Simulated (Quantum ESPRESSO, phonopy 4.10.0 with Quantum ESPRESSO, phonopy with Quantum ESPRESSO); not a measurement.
# MoS2, 3 layers: zone-centre modes from displaced atoms

Is this structure of MoS2, 3 layers stable at the zone centre?

Method: DFT PBEsol+D3(BJ), plane waves, GBRV ultrasoft pseudopotentials (first level), in Quantum ESPRESSO 7.5.

## Step 1: Set-up

The cell holds 9 atoms: 3 Mo and 6 S. Cell: a = 3.160 Å, b = 3.160 Å, c = 30.440 Å, α = 90.0°, β = 90.0°, γ = 120.0°. Vacuum lies along c.

## Step 2: Relaxing the cell, Quantum ESPRESSO PBEsol+D3(BJ)

A level has its own equilibrium cell, which is sought here; levels that aren't relaxed below take the first one's cell. Plane waves with GBRV ultrasoft potentials: the basis doesn't move with the atoms and converges with the cutoff.

Contents of relax.py:

```python
import os
import numpy as np
from ase.io import read, write
from ase.calculators.espresso import Espresso, EspressoProfile
from ase.constraints import FixSymmetry
from ase.optimize import BFGS
from ase.filters import FrechetCellFilter

def calculator(label):
    return Espresso(profile=EspressoProfile(command='mpirun -n 8 pw.x -nk 8', pseudo_dir=os.path.abspath('pseudo')), directory=label,
                    pseudopotentials={'Mo': 'Mo.upf', 'S': 'S.upf'}, kpts=(9, 9, 1),
                    input_data=dict(ecutwfc=54.0, ecutrho=324.0, occupations='smearing', smearing='gaussian', degauss=0.002, conv_thr=1e-10,
                                    mixing_beta=0.7, electron_maxstep=200, tprnfor=True, tstress=True, vdw_corr='dft-d3', dftd3_version=4))

atoms = read('POSCAR')
atoms.set_constraint(FixSymmetry(atoms, symprec=1e-3))
atoms.calc = calculator('relax')
opt = BFGS(FrechetCellFilter(atoms, mask=[1, 1, 0, 0, 0, 1]), trajectory='relax.traj')
if not opt.run(fmax=0.002, steps=80):
    raise RuntimeError('relaxation not converged')
print('cell', atoms.cell.cellpar().round(4), 'volume per atom', round(atoms.get_volume() / len(atoms), 4))
```

Contents of POSCAR:

```
Mo S 
 1.0000000000000000
     1.5800000000000001   -2.7366402759588260    0.0000000000000000
     1.5800000000000001    2.7366402759588260    0.0000000000000000
     0.0000000000000000    0.0000000000000000   30.4400000000000013
 Mo  S  
   3   6
Direct
  0.3333333333333332  0.6666666666666665  0.2979632063074902
  0.6666666666666665  0.3333333333333333  0.5000000000000000
  0.3333333333333332  0.6666666666666665  0.7020367936925099
  0.6666666666666665  0.3333333333333333  0.3495400788436268
  0.6666666666666665  0.3333333333333333  0.2463863337713535
  0.3333333333333332  0.6666666666666665  0.5515768725361366
  0.3333333333333332  0.6666666666666665  0.4484231274638634
  0.6666666666666665  0.3333333333333333  0.7536136662286466
  0.6666666666666665  0.3333333333333333  0.6504599211563732
```

Run with:

```sh
> python relax.py
```

Output:

```text
[banners, grids, parts of the stress and lines that vanish by symmetry left out]
[clock times left out]
Step          Energy          fmax
BFGS:    0    -7659.011071        0.613071
BFGS:    1    -7659.031507        0.542085
BFGS:    2    -7659.066562        0.265955
BFGS:    3    -7659.071208        0.240982
[...]
BFGS:   16    -7659.137462        0.003522
BFGS:   17    -7659.137470        0.000764
cell [  3.114   3.114  30.44   90.     90.    120.   ] volume per atom 28.403
```

The job ended after 17 min (8 MPI ranks of Arm Neoverse V2, shared host; 2.2 h of CPU time).

Step by step:

| step | energy less that of the first step (eV) | largest force (eV/Å) | volume (Å³) |
| --- | --- | --- | --- |
| 1 | 0.0000 | 0.4329 | 263.24 |
| 2 | -0.0204 | 0.3086 | 262.73 |
| 3 | -0.0555 | 0.2167 | 260.59 |
| 4 | -0.0601 | 0.2211 | 260.18 |
| 5 | -0.0935 | 0.0881 | 254.84 |
| 6 | -0.0938 | 0.0483 | 254.90 |
| 7 | -0.0941 | 0.0513 | 254.95 |
| 8 | -0.0947 | 0.0888 | 255.02 |
| 9 | -0.0964 | 0.1513 | 255.13 |
| 10 | -0.1003 | 0.2377 | 255.33 |
| 11 | -0.1077 | 0.3451 | 255.60 |
| 12 | -0.1162 | 0.3695 | 255.82 |
| 13 | -0.1237 | 0.2172 | 255.87 |
| 14 | -0.1263 | 0.0420 | 255.69 |
| 15 | -0.1263 | 0.0303 | 255.62 |
| 16 | -0.1264 | 0.0120 | 255.60 |
| 17 | -0.1264 | 0.0035 | 255.61 |
| 18 | -0.1264 | 0.0008 | 255.63 |

| cell as run | before | after | change |
| --- | --- | --- | --- |
| a (Å) | 3.160 | 3.114 | -1.5 % |
| b (Å) | 3.160 | 3.114 | -1.5 % |

The atoms that moved most (Å, along periodic axes as changes of fractional coordinates times the final cell, across vacuum about the mean position):

| atom | dx | dy | dz | length |
| --- | --- | --- | --- | --- |
| S8 | 0.000 | 0.000 | -0.259 | 0.259 |
| S5 | 0.000 | 0.000 | 0.259 | 0.259 |
| Mo1 | 0.000 | 0.000 | 0.252 | 0.252 |
| Mo3 | 0.000 | 0.000 | -0.252 | 0.252 |
| S4 | 0.000 | 0.000 | 0.245 | 0.245 |
| S9 | 0.000 | 0.000 | -0.245 | 0.245 |
| S7 | 0.000 | 0.000 | 0.008 | 0.008 |
| S6 | 0.000 | 0.000 | -0.008 | 0.008 |

The relaxed structure:

```
CELL_PARAMETERS angstrom
1.55699 -2.69678 0.00000
1.55699 2.69678 0.00000
0.00000 0.00000 30.44000
ATOMIC_POSITIONS crystal
Mo 0.33333 0.66667 0.30626
Mo 0.66667 0.33333 0.50000
Mo 0.33333 0.66667 0.69374
S 0.66667 0.33333 0.35760
S 0.66667 0.33333 0.25491
S 0.33333 0.66667 0.55131
S 0.33333 0.66667 0.44869
S 0.66667 0.33333 0.74509
S 0.66667 0.33333 0.64240
```

Numbers from this step:

```yaml
area_per_atom: 0.933 Å²
```

The cutoff is raised for this step, since the stress converges more slowly than the forces and a low one would shrink the cell.

## Step 3: Displaced cells, Quantum ESPRESSO PBEsol+D3(BJ) (own cell)

At the zone centre all cells move alike, so single atoms of the unit cell are moved, by 0.02 Å along the few directions that symmetry leaves unlike.

Contents of forces.py:

```python
import os
import numpy as np
from ase.io import read, write
from ase.calculators.espresso import Espresso, EspressoProfile
from glob import glob

def calculator(label):
    return Espresso(profile=EspressoProfile(command='mpirun -n 8 pw.x -nk 8', pseudo_dir=os.path.abspath('pseudo')), directory=label,
                    pseudopotentials={'Mo': 'Mo.upf', 'S': 'S.upf'}, kpts=(9, 9, 1),
                    input_data=dict(ecutwfc=40.0, ecutrho=240.0, occupations='smearing', smearing='gaussian', degauss=0.002, conv_thr=1e-10,
                                    mixing_beta=0.7, electron_maxstep=200, tprnfor=True, tstress=False, vdw_corr='dft-d3', dftd3_version=4))

forces = []
for name in sorted(glob('POSCAR-*')):
    atoms = read(name, format='vasp')
    atoms.calc = calculator(name.replace('POSCAR', 'disp'))
    forces.append(atoms.get_forces())
    print(name, 'energy', round(atoms.get_potential_energy(), 6), 'eV  largest force', round(float(abs(forces[-1]).max()), 5), 'eV/A', flush=True)
np.save('forces.npy', np.array(forces))
```

Contents of POSCAR:

```
Mo S 
 1.0000000000000000
     1.5569889841731381   -2.6967840274129289    0.0000000000000000
     1.5569889841731381    2.6967840274129289    0.0000000000000000
     0.0000000000000000    0.0000000000000000   30.4400000000000013
 Mo  S  
   3   6
Direct
  0.3333333333333333  0.6666666666666666  0.3062577000000001
  0.6666666666666666  0.3333333333333333  0.5000000000000000
  0.3333333333333333  0.6666666666666666  0.6937423000000000
  0.6666666666666666  0.3333333333333333  0.3575993000000001
  0.6666666666666666  0.3333333333333333  0.2549101000000000
  0.3333333333333333  0.6666666666666666  0.5513134000000000
  0.3333333333333333  0.6666666666666666  0.4486866000000000
  0.6666666666666666  0.3333333333333333  0.7450899000000000
  0.6666666666666666  0.3333333333333333  0.6424007000000000
```

Contents of displace.py:

```python
import phonopy
from phonopy.interface.calculator import read_crystal_structure, write_supercells_with_displacements

cell, info = read_crystal_structure('POSCAR', interface_mode='vasp')
ph = phonopy.Phonopy(cell, supercell_matrix=[1, 1, 1], primitive_matrix='P')
ph.generate_displacements(distance=0.02, is_diagonal=False)
write_supercells_with_displacements('vasp', ph.supercell, ph.supercells_with_displacements)
ph.save('phonopy_disp.yaml')
print(len(ph.supercells_with_displacements), 'displaced supercells of', len(ph.supercell), 'atoms')
```

Run with:

```sh
> python displace.py
> python forces.py
```

Output:

```text
[banners, grids, parts of the stress and lines that vanish by symmetry left out]
POSCAR-001 energy -7659.089637 eV  largest force 0.375 eV/A
POSCAR-002 energy -7659.087532 eV  largest force 0.6418 eV/A
[...]
POSCAR-013 energy -7659.090352 eV  largest force 0.35747 eV/A
POSCAR-014 energy -7659.090258 eV  largest force 0.37287 eV/A
```

Run time: 13 min. Hardware: 8 MPI ranks; 1.7 h of CPU time.

The largest force components lie between 0.18 and 0.64 eV/Å. The forces are taken at 40 Ry, well under the cutoff of the relaxation, so they carry a larger basis error.

## Step 4: Force constants by phonopy, Quantum ESPRESSO PBEsol+D3(BJ) (own cell)

Forces over shifts give the constants, symmetry fills in the rest, and the drift of the forces is removed so that the acoustic modes vanish at Γ.

Contents of phonons.py:

```python
import numpy as np
import phonopy

ph = phonopy.load('phonopy_disp.yaml', produce_fc=False, is_nac=False)
f = np.load('forces.npy')
ph.forces = f - f.mean(axis=1, keepdims=True)
ph.produce_force_constants()
ph.symmetrize_force_constants()
ph.run_qpoints([[0, 0, 0]])
print('THz', np.round(ph.qpoints.frequencies[0], 3))
ph.set_irreps([0, 0, 0], degeneracy_tolerance=0.05)
ph.show_irreps()
```

Run with:

```sh
> python phonons.py
```

Output:

```text
THz [-0.     0.     0.     0.648  0.648  0.999  1.104  1.104  1.825  8.652
  8.652  8.69   8.69   8.747  8.747 11.673 11.673 11.707 11.707 11.709
 11.709 12.269 12.344 12.475 14.243 14.298 14.32 ]

-------------------------------
  Irreducible representations
-------------------------------
q-point: [0. 0. 0.]
Point group: -6m2
Point group at q-point: -6m2

Original rotation matrices:

     1         2         3         4         5         6
 --------  --------  --------  --------  --------  --------
  1  0  0  -1  1  0   0 -1  0   1  0  0  -1  1  0   0 -1  0
  0  1  0  -1  0  0   1 -1  0   0  1  0  -1  0  0   1 -1  0
  0  0  1   0  0 -1   0  0  1   0  0 -1   0  0  1   0  0 -1

     7         8         9        10        11        12
 --------  --------  --------  --------  --------  --------
  0 -1  0   1  0  0  -1  1  0   0 -1  0   1  0  0  -1  1  0
 -1  0  0   1 -1  0   0  1  0  -1  0  0   1 -1  0   0  1  0
  0  0 -1   0  0  1   0  0 -1   0  0  1   0  0 -1   0  0  1

Transformation matrix:

 1.000  0.000  0.000
 0.000  1.000  0.000
 0.000  0.000  1.000

Rotation matrices after transformation matrix:

     E        S3        C3        sgh       C3        S3
 --------  --------  --------  --------  --------  --------
  1  0  0  -1  1  0   0 -1  0   1  0  0  -1  1  0   0 -1  0
  0  1  0  -1  0  0   1 -1  0   0  1  0  -1  0  0   1 -1  0
  0  0  1   0  0 -1   0  0  1   0  0 -1   0  0  1   0  0 -1

    C'2       sgv       C'2       sgv       C'2       sgv
 --------  --------  --------  --------  --------  --------
  0 -1  0   1  0  0  -1  1  0   0 -1  0   1  0  0  -1  1  0
 -1  0  0   1 -1  0   0  1  0  -1  0  0   1 -1  0   0  1  0
  0  0 -1   0  0  1   0  0 -1   0  0  1   0  0 -1   0  0  1

Character table:

  1 (  -0.000): Not found. Try adjusting tolerance value in IRREPS.
    ( 3,   0.0) ( 2, 180.0) ( 0,   0.0) ( 1,   0.0) ( 0,   0.0) ( 2, 180.0)
    ( 1, 180.0) ( 1,   0.0) ( 1, 180.0) ( 1,   0.0) ( 1, 180.0) ( 1,   0.0)

  4 (   0.648): E''
    ( 2,   0.0) ( 1,   0.0) ( 1, 180.0) ( 2, 180.0) ( 1, 180.0) ( 1,   0.0)
    ( 0,   0.0) ( 0,   0.0) ( 0,   0.0) ( 0,   0.0) ( 0,   0.0) ( 0,   0.0)

  6 (   0.999): A1'
    ( 1,   0.0) ( 1,   0.0) ( 1,   0.0) ( 1,   0.0) ( 1,   0.0) ( 1,   0.0)
    ( 1,   0.0) ( 1,   0.0) ( 1,   0.0) ( 1,   0.0) ( 1,   0.0) ( 1,   0.0)

  7 (   1.104): E'
    ( 2,   0.0) ( 1, 180.0) ( 1, 180.0) ( 2,   0.0) ( 1, 180.0) ( 1, 180.0)
    ( 0,   0.0) ( 0,   0.0) ( 0,   0.0) ( 0,   0.0) ( 0,   0.0) ( 0,   0.0)

  9 (   1.825): A2''
    ( 1,   0.0) ( 1, 180.0) ( 1,   0.0) ( 1, 180.0) ( 1,   0.0) ( 1, 180.0)
    ( 1, 180.0) ( 1,   0.0) ( 1, 180.0) ( 1,   0.0) ( 1, 180.0) ( 1,   0.0)

 10 (   8.652): Not found. Try adjusting tolerance value in IRREPS.
    ( 4,   0.0) ( 0,   0.0) ( 2, 180.0) ( 0,   0.0) ( 2, 180.0) ( 0,   0.0)
    ( 0,   0.0) ( 0,   0.0) ( 0,   0.0) ( 0,   0.0) ( 0,   0.0) ( 0,   0.0)

 14 (   8.747): E''
    ( 2,   0.0) ( 1,   0.0) ( 1, 180.0) ( 2, 180.0) ( 1, 180.0) ( 1,   0.0)
    ( 0,   0.0) ( 0,   0.0) ( 0,   0.0) ( 0,   0.0) ( 0,   0.0) ( 0,   0.0)

 16 (  11.673): Not found. Try adjusting tolerance value in IRREPS.
    ( 6,   0.0) ( 1, 180.0) ( 3, 180.0) ( 2,   0.0) ( 3, 180.0) ( 1, 180.0)
    ( 0,   0.0) ( 0,   0.0) ( 0,   0.0) ( 0,   0.0) ( 0,   0.0) ( 0,   0.0)

 22 (  12.269): A1'
    ( 1,   0.0) ( 1,   0.0) ( 1,   0.0) ( 1,   0.0) ( 1,   0.0) ( 1,   0.0)
    ( 1,   0.0) ( 1,   0.0) ( 1,   0.0) ( 1,   0.0) ( 1,   0.0) ( 1,   0.0)

 23 (  12.344): A2''
    ( 1,   0.0) ( 1, 180.0) ( 1,   0.0) ( 1, 180.0) ( 1,   0.0) ( 1, 180.0)
    ( 1, 180.0) ( 1,   0.0) ( 1, 180.0) ( 1,   0.0) ( 1, 180.0) ( 1,   0.0)

 24 (  12.475): A1'
    ( 1,   0.0) ( 1,   0.0) ( 1,   0.0) ( 1,   0.0) ( 1,   0.0) ( 1,   0.0)
    ( 1,   0.0) ( 1,   0.0) ( 1,   0.0) ( 1,   0.0) ( 1,   0.0) ( 1,   0.0)

 25 (  14.243): A2''
    ( 1,   0.0) ( 1, 180.0) ( 1,   0.0) ( 1, 180.0) ( 1,   0.0) ( 1, 180.0)
    ( 1, 180.0) ( 1,   0.0) ( 1, 180.0) ( 1,   0.0) ( 1, 180.0) ( 1,   0.0)

 26 (  14.298): Not found. Try adjusting tolerance value in IRREPS.
    ( 2,   0.0) ( 0,   0.0) ( 2,   0.0) ( 0,   0.0) ( 2,   0.0) ( 0,   0.0)
    ( 0,   0.0) ( 2,   0.0) ( 0,   0.0) ( 2,   0.0) ( 0,   0.0) ( 2,   0.0)
```

Numbers from this step:

- highest optical zone-centre mode (no LO-TO term): 477.7 cm⁻¹
- lowest optical zone-centre mode: 21.63 cm⁻¹

No LO-TO term; unit eigenvectors of the mass-weighted matrix. The modes at Γ (shares of kinetic energy by element, %):

| mode | frequency (cm⁻¹) | Mo % | S % |
| --- | --- | --- | --- |
| 1 | 0.0 | 60 | 40 |
| 2 | 0.0 | 60 | 40 |
| 3 | 0.0 | 60 | 40 |
| 4 | 21.6 | 60 | 40 |
| 5 | 21.6 | 60 | 40 |
| 6 | 33.3 | 60 | 40 |
| 7 | 36.8 | 60 | 40 |
| 8 | 36.8 | 60 | 40 |
| 9 | 60.9 | 61 | 39 |
| 10 | 288.6 | 0 | 100 |
| 11 | 288.6 | 0 | 100 |
| 12 | 289.9 | 0 | 100 |
| 13 | 289.9 | 0 | 100 |
| 14 | 291.8 | 0 | 100 |
| 15 | 291.8 | 0 | 100 |
| 16 | 389.4 | 40 | 60 |
| 17 | 389.4 | 40 | 60 |
| 18 | 390.5 | 40 | 60 |
| 19 | 390.5 | 40 | 60 |
| 20 | 390.6 | 40 | 60 |
| 21 | 390.6 | 40 | 60 |
| 22 | 409.2 | 0 | 100 |
| 23 | 411.7 | 0 | 100 |
| 24 | 416.1 | 0 | 100 |
| 25 | 475.1 | 40 | 60 |
| 26 | 476.9 | 40 | 60 |
| 27 | 477.7 | 39 | 61 |

Displacements in mode 4 (21.6 cm⁻¹), the largest set to 1:
```
Mo1 -0.65 -0.99  0.00
Mo2  0.00  0.00  0.00
Mo3  0.65  0.99  0.00
S4  -0.64 -0.98  0.00
S5  -0.65 -1.00  0.00
S6   0.01  0.02  0.00
S7  -0.01 -0.02  0.00
S8   0.65  1.00  0.00
S9   0.64  0.98  0.00
```

Displacements in mode 23 (411.7 cm⁻¹), the largest set to 1:
```
Mo1  0.00  0.00  0.01
Mo2  0.00  0.00 -0.03
Mo3  0.00  0.00  0.01
S4   0.00  0.00  1.00
S5   0.00  0.00 -0.99
S6   0.00  0.00  0.02
S7   0.00  0.00  0.02
S8   0.00  0.00 -0.99
S9   0.00  0.00  1.00
```

The lowest optical mode at Γ lies at 22 cm⁻¹. The 6 lowest optical modes, in which whole layers slide or breathe, lie at 22, 33, 37 and 61 cm⁻¹.

## Step 5: Relaxing the cell, Quantum ESPRESSO PBEsol+D2

A level has its own equilibrium cell, which is sought here; levels that aren't relaxed below take the first one's cell. Plane waves with GBRV ultrasoft potentials: the basis doesn't move with the atoms and converges with the cutoff.

The potential files stay those of the level before.

This step: DFT PBEsol+D2, plane waves, GBRV ultrasoft pseudopotentials (Quantum ESPRESSO 7.5).

relax.py: that of step 2 with these lines changed.

```diff
@@ -12,3 +12,3 @@
                     input_data=dict(ecutwfc=54.0, ecutrho=324.0, occupations='smearing', smearing='gaussian', degauss=0.002, conv_thr=1e-10,
-                                    mixing_beta=0.7, electron_maxstep=200, tprnfor=True, tstress=True, vdw_corr='dft-d3', dftd3_version=4))
+                                    mixing_beta=0.7, electron_maxstep=200, tprnfor=True, tstress=True, vdw_corr='grimme-d2'))
```

POSCAR is that of step 3.

Run with:

```sh
> python relax.py
```

Output:

```text
[banners, grids, parts of the stress and lines that vanish by symmetry left out]
[clock times left out]
Step          Energy          fmax
BFGS:    0    -7658.440899        0.297607
BFGS:    1    -7658.443671        0.283819
BFGS:    2    -7658.470782        0.093268
BFGS:    3    -7658.471390        0.071174
[...]
BFGS:   15    -7658.476882        0.002349
BFGS:   16    -7658.476883        0.000866
cell [  3.1438   3.1438  30.44    90.      90.     120.    ] volume per atom 28.9503
```

Run time: 16 min. Hardware: 8 MPI ranks; 2.1 h of CPU time.

Step by step:

| step | energy less that of the first step (eV) | largest force (eV/Å) | volume (Å³) |
| --- | --- | --- | --- |
| 1 | 0.0000 | 0.0677 | 255.63 |
| 2 | -0.0028 | 0.0632 | 255.87 |
| 3 | -0.0299 | 0.0933 | 260.66 |
| 4 | -0.0305 | 0.0712 | 260.83 |
| 5 | -0.0309 | 0.0397 | 260.97 |
| 6 | -0.0310 | 0.0316 | 260.98 |
| 7 | -0.0311 | 0.0290 | 260.97 |
| 8 | -0.0312 | 0.0388 | 260.95 |
| 9 | -0.0316 | 0.0763 | 260.89 |
| 10 | -0.0322 | 0.1183 | 260.80 |
| 11 | -0.0335 | 0.1516 | 260.64 |
| 12 | -0.0350 | 0.1286 | 260.50 |
| 13 | -0.0357 | 0.0588 | 260.48 |
| 14 | -0.0360 | 0.0118 | 260.53 |
| 15 | -0.0360 | 0.0035 | 260.55 |
| 16 | -0.0360 | 0.0023 | 260.55 |
| 17 | -0.0360 | 0.0009 | 260.55 |

| cell as run | before | after | change |
| --- | --- | --- | --- |
| a (Å) | 3.114 | 3.144 | +1.0 % |
| b (Å) | 3.114 | 3.144 | +1.0 % |

The atoms that moved most (Å, along periodic axes as changes of fractional coordinates times the final cell, across vacuum about the mean position):

| atom | dx | dy | dz | length |
| --- | --- | --- | --- | --- |
| S4 | 0.000 | 0.000 | -0.107 | 0.107 |
| S9 | 0.000 | 0.000 | 0.107 | 0.107 |
| Mo1 | 0.000 | 0.000 | -0.097 | 0.097 |
| Mo3 | 0.000 | 0.000 | 0.097 | 0.097 |
| S8 | 0.000 | 0.000 | 0.087 | 0.087 |
| S5 | 0.000 | 0.000 | -0.087 | 0.087 |
| S7 | 0.000 | 0.000 | 0.010 | 0.010 |
| S6 | 0.000 | 0.000 | -0.010 | 0.010 |

Final coordinates:

```
CELL_PARAMETERS angstrom
1.57192 -2.72264 0.00000
1.57192 2.72264 0.00000
0.00000 0.00000 30.44000
ATOMIC_POSITIONS crystal
Mo 0.33333 0.66667 0.30306
Mo 0.66667 0.33333 0.50000
Mo 0.33333 0.66667 0.69694
S 0.66667 0.33333 0.35408
S 0.66667 0.33333 0.25204
S 0.33333 0.66667 0.55099
S 0.33333 0.66667 0.44901
S 0.66667 0.33333 0.74796
S 0.66667 0.33333 0.64592
```

Numbers from this step:

```
area per atom : 0.951 Å²
```

The cutoff is raised for this step, since the stress converges more slowly than the forces and a low one would shrink the cell.

## Step 6: Displaced cells, Quantum ESPRESSO PBEsol+D2 (own cell)

forces.py: that of step 3 with these lines changed.

```diff
@@ -10,3 +10,3 @@
                     input_data=dict(ecutwfc=40.0, ecutrho=240.0, occupations='smearing', smearing='gaussian', degauss=0.002, conv_thr=1e-10,
-                                    mixing_beta=0.7, electron_maxstep=200, tprnfor=True, tstress=False, vdw_corr='dft-d3', dftd3_version=4))
+                                    mixing_beta=0.7, electron_maxstep=200, tprnfor=True, tstress=False, vdw_corr='grimme-d2'))
```

Contents of POSCAR:

```
Mo S 
 1.0000000000000000
     1.5719195963588399   -2.7226446063066727    0.0000000000000000
     1.5719195963588406    2.7226446063066732    0.0000000000000000
     0.0000000000000000    0.0000000000000000   30.4400000000000013
 Mo  S  
   3   6
Direct
  0.3333333333333334  0.6666666666666667  0.3030615000000000
  0.6666666666666666  0.3333333333333333  0.5000000000000000
  0.3333333333333334  0.6666666666666667  0.6969385000000000
  0.6666666666666666  0.3333333333333333  0.3540751000000000
  0.6666666666666666  0.3333333333333333  0.2520386000000001
  0.3333333333333334  0.6666666666666667  0.5509940000000001
  0.3333333333333334  0.6666666666666667  0.4490060000000001
  0.6666666666666666  0.3333333333333333  0.7479614000000001
  0.6666666666666666  0.3333333333333333  0.6459249000000000
```

displace.py is that of step 3.

Run with:

```sh
> python displace.py
> python forces.py
```

Output:

```text
[banners, grids, parts of the stress and lines that vanish by symmetry left out]
POSCAR-001 energy -7658.429405 eV  largest force 0.36425 eV/A
POSCAR-002 energy -7658.427301 eV  largest force 0.63022 eV/A
[...]
POSCAR-013 energy -7658.430059 eV  largest force 0.3516 eV/A
POSCAR-014 energy -7658.429945 eV  largest force 0.3679 eV/A
```

Run time: 13 min. Hardware: 8 MPI ranks; 1.7 h of CPU time.

The largest force components lie between 0.18 and 0.63 eV/Å. The forces are taken at 40 Ry, well under the cutoff of the relaxation, so they carry a larger basis error.

[end of part 1 of 2]

[Host names and launcher messages were left out of these logs when they were recorded.]

[Logs are printed without paths, hosts, clocks, repeated set-up lines and the standing remarks that a program may print on its own settings, such as how far it seeks lower states.]

[Hosts, paths, dates, database ids (printed as entryN), source tags and the programs' standing remarks are cut or masked in the printed files.]
